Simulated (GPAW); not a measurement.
# 1T-MnS2 monolayer: work function by functional and basis, part 2 of 2

Aim: the work function of both faces of 1T-MnS2 monolayer, and its spread over functionals and bases.

GPAW 26.7.0; GPAW, PAW setups; layer in a repeated cell with vacuum, relaxation of atoms and in-plane cell (the session's first sound run).

So far, upper work function (eV): step 3 (plane waves, PBE) 5.74; step 5 (OptPBE vdW: xc = "optPBE-vdW", GPAW, PAW setups, GPAW) 5.99; step 6 (self-consistent run: xc = "revPBE") 5.63; step 7 (self-consistent run: xc = "vdW-DF2", GPAW, PAW setups, GPAW) 6.18; step 8 (self-consistent run: xc = "RPBE") 5.62.

**9. Real-space grid: mode = "fd"**

A real-space grid is a second complete basis, so it checks the plane-wave result.

run.py reads:

```python
import json
import numpy as np
from ase import Atoms
from gpaw import GPAW

slab = Atoms(
    ['S', 'Mn', 'S'],
    positions=[
        [1.67188, 0.96526, 9.00000],
        [-0.00000, -0.00000, 10.32404],
        [0.00000, 1.93052, 11.64808]],
    cell=[[3.34375, 0.0, 0.0], [-1.67188, 2.89577, 0.0], [0.0, 0.0, 20.6481]],
    pbc=[True, True, False],
    magmoms=[0.0, 4.0, 0.0])

slab.calc = GPAW(mode='fd', h=0.18, xc='PBE', kpts={'size': (12, 12, 1), 'gamma': True},
                 occupations={'name': 'fermi-dirac', 'width': 0.05}, nbands='160%',
                 convergence={'density': 1e-05}, maxiter=200,
                 poissonsolver={'dipolelayer': 'xy'},
                 symmetry={'tolerance': 1e-3}, txt='slab.txt')
result = {}
energy = slab.get_potential_energy()
fermi = slab.calc.get_fermi_level()
v = slab.calc.get_electrostatic_potential().mean((0, 1)) - fermi
n = slab.calc.get_pseudo_density().mean((0, 1))
L = slab.cell[2, 2]
z = np.arange(len(v)) * L / len(v)
low, high = slab.positions[:, 2].min(), slab.positions[:, 2].max()
below, above = np.interp([low - 6.8, high + 6.8], z, v)
slopes = [np.interp(x, z, np.gradient(v, z)) for x in (low - 6.8, high + 6.8)]
eps = np.array([[slab.calc.get_eigenvalues(k, s) for k in range(len(slab.calc.get_ibz_k_points()))]
                for s in range(slab.calc.get_number_of_spins())]) - fermi
top, bottom = eps[eps < 0].max(), eps[eps > 0].min()
dipole = slab.get_dipole_moment()[2]
print(f'energy {energy:.4f} eV, Fermi level {fermi:.4f} eV, dipole {dipole:.5f} e A')
print(f'potential 6.8 A off the faces, from the Fermi level: lower {below:.4f} eV, upper {above:.4f} eV')
print(f'slope of the potential there: lower {slopes[0]:.5f}, upper {slopes[1]:.5f} eV/A')
print(f'nearest levels on the mesh: {top:.4f} and {bottom:.4f} eV')
print('magnetic moment', round(slab.get_magnetic_moment(), 3))
result.update(energy=energy, fermi=fermi, dipole=dipole, below=below, above=above, slopes=slopes, edges=[top, bottom],
              z=z.tolist(), v=v.tolist(), n=n.tolist(), positions=slab.positions.tolist(),
              forces=slab.get_forces(apply_constraint=False).tolist(), moments=slab.get_magnetic_moments().tolist())
json.dump(result, open('result.json', 'w'))
```

On the command line:

```
> OMP_NUM_THREADS=1 OPENBLAS_NUM_THREADS=1 python run.py
```

The job ended after 1.9 min (1 thread of AMD EPYC 9R45 (Zen 5), shared host; peak memory 0.73 GiB).

Numbers from this step:

* dipole along the normal: -1.86e-4 e·Å
* levels nearest the Fermi level on the mesh: -8.32e-5, 0.002701 eV from the Fermi level
* upper work function: 5.735 eV
* lower work function: 5.732 eV
* site moments: -0.02045, 2.852, -0.02045 μB
* sum of the site moments: 2.811 μB

Table of electrostatic potential energy of an electron (without an applied field's), less the Fermi level, planar mean by z:

| z (Å) | electrostatic potential energy of an electron (without an applied field's), less the Fermi level, planar mean (eV) |
| --- | --- |
| 0.0 | 5.73 |
| 0.5 | 5.73 |
| 1.0 | 5.73 |
| 1.5 | 5.73 |
| 2.0 | 5.73 |
| 2.5 | 5.73 |
| 3.0 | 5.73 |
| 3.5 | 5.73 |
| 4.0 | 5.73 |
| 4.5 | 5.73 |
| 5.0 | 5.73 |
| 5.5 | 5.73 |
| 6.0 | 5.73 |
| 6.5 | 5.71 |
| 7.0 | 5.64 |
| 7.5 | 5.31 |
| 8.0 | 3.70 |
| 8.5 | -3.42 |
| 9.0 | -16.7 |
| 9.5 | -7.21 |
| 10.0 | -8.78 |
| 10.5 | -10.7 |
| 11.0 | -6.07 |
| 11.5 | -15.2 |
| 12.0 | -7.72 |
| 12.5 | 2.50 |
| 13.0 | 5.06 |
| 13.5 | 5.59 |
| 14.0 | 5.70 |
| 14.5 | 5.73 |
| 15.0 | 5.73 |
| 15.5 | 5.73 |
| 16.0 | 5.73 |
| 16.5 | 5.73 |
| 17.0 | 5.73 |
| 17.5 | 5.73 |
| 18.0 | 5.73 |
| 18.5 | 5.73 |
| 19.0 | 5.73 |
| 19.5 | 5.73 |
| 20.0 | 5.73 |
| 20.5 | 5.73 |

The upper face's work function is 5.735 eV, against 5.736 eV in the first plane-wave PBE run at this geometry.

**10. Atomic orbitals: mode = "lcao"**

Atom-centred orbitals end a few angstrom from the surface, which tests how much the density's tail matters.

run.py: that of step 9 with these lines changed.

```diff
@@ -15,4 +15,4 @@
 
-slab.calc = GPAW(mode='fd', h=0.18, xc='PBE', kpts={'size': (12, 12, 1), 'gamma': True},
-                 occupations={'name': 'fermi-dirac', 'width': 0.05}, nbands='160%',
+slab.calc = GPAW(mode='lcao', basis='dzp', h=0.18, xc='PBE', kpts={'size': (12, 12, 1), 'gamma': True},
+                 occupations={'name': 'fermi-dirac', 'width': 0.05}, nbands='120%',
                  convergence={'density': 1e-05}, maxiter=200,
```

Wall time 84 s (1 thread); peak memory 0.27 GiB.

Numbers from this step:

- levels nearest the Fermi level on the mesh: -0.02442, 0.04671 eV from the Fermi level
- upper work function: 5.661 eV
- lower work function: 5.657 eV
- site moments: -0.02472, 2.887, -0.02472 μB
- sum of the site moments: 2.838 μB

The upper face's work function is 5.661 eV, against 5.736 eV in the first plane-wave PBE run at this geometry.

**11. Cost and result by level**

Times are for 1 thread of AMD EPYC 9R45 (Zen 5), shared host. The series side by side:

| no. | run | upper work function (eV) | lower work function (eV) | time | memory (GiB) |
| --- | --- | --- | --- | --- | --- |
| 1 | pw | 5.736 | 5.733 | 23 s | 0.26 |
| 2 | LDA | 6.040 | 6.037 | 22 s | 0.25 |
| 3 | optPBE vdW | 5.994 | 5.991 | 29 s | 0.39 |
| 4 | revPBE | 5.626 | 5.623 | 23 s | 0.26 |
| 5 | vdW DF2 | 6.182 | 6.179 | 28 s | 0.39 |
| 6 | RPBE | 5.625 | 5.621 | 23 s | 0.26 |
| 7 | fd | 5.735 | 5.732 | 1.9 min | 0.73 |
| 8 | lcao | 5.661 | 5.657 | 84 s | 0.27 |

**12. Side by side**

Results and costs are gathered.

This step: comparison of work functions, dipole and cost (GPAW 26.7.0).

Ladder, by row:

| step | code | work function, upper (eV) | work function, lower (eV) | dipole (e Å) | wall time (s) | peak memory (GiB) | threads |
| --- | --- | --- | --- | --- | --- | --- | --- |
| pw | GPAW | 5.736 | 5.733 | -1.82e-4 | 23.29 | 0.26 | 1 |
| LDA | GPAW | 6.04 | 6.037 | -1.82e-4 | 22.16 | 0.25 | 1 |
| optPBE-vdW | GPAW | 5.994 | 5.991 | -1.82e-4 | 28.52 | 0.39 | 1 |
| revPBE | GPAW | 5.626 | 5.623 | -1.82e-4 | 23.13 | 0.26 | 1 |
| vdW-DF2 | GPAW | 6.182 | 6.179 | -1.82e-4 | 28.32 | 0.39 | 1 |
| RPBE | GPAW | 5.625 | 5.621 | -1.82e-4 | 22.69 | 0.26 | 1 |
| fd | GPAW | 5.735 | 5.732 | -1.86e-4 | 116.5 | 0.73 | 1 |
| lcao | GPAW | 5.661 | 5.657 | -1.86e-4 | 83.81 | 0.27 | 1 |

**13. A changed run**

One more run, with changed settings.

This step: GPAW, PAW setups; slab in vacuum (GPAW 26.7.0).

run.py: that of step 10 with these lines changed.

```diff
@@ -3,3 +3,3 @@
 from ase import Atoms
-from gpaw import GPAW
+from gpaw import GPAW, PW
 
@@ -15,5 +15,5 @@
 
-slab.calc = GPAW(mode='lcao', basis='dzp', h=0.18, xc='PBE', kpts={'size': (12, 12, 1), 'gamma': True},
-                 occupations={'name': 'fermi-dirac', 'width': 0.05}, nbands='120%',
-                 convergence={'density': 1e-05}, maxiter=200,
+slab.calc = GPAW(mode=PW(400), xc='PBE', kpts={'size': (12, 12, 1), 'gamma': True},
+                 occupations={'name': 'fermi-dirac', 'width': 0.05}, nbands='160%',
+                 convergence={'density': 1e-05}, maxiter=6,
                  poissonsolver={'dipolelayer': 'xy'},
```

Elapsed: 11 s, on 1 thread; peak memory 0.26 GiB.

The fault put into the input: too few SCF iterations (maxiter = 6).

**14. Summary of results**

| Quantity | Value |
| --- | --- |
| work function, both faces | 5.74 eV |
| dipole along the normal | -1.8e-4 e Å |

In words: With plane waves and PBE the work function is 5.74 eV on the upper face and 5.73 eV on the lower. Over the sound runs of the table the upper face's work function spans 5.625 (RPBE) to 6.182 eV (vdW-DF2). One magnetic start was tried; another order may lie lower. The layer's cell and atoms come from the relaxation; spin-orbit coupling and temperature are left out.

[Logs are printed without paths, hosts, clocks, repeated set-up lines and the standing remarks that a program may print on its own settings, such as how far it seeks lower states.]

[Hosts, paths, dates, database ids (printed as entryN), source tags and the programs' standing remarks are cut or masked in the printed files.]
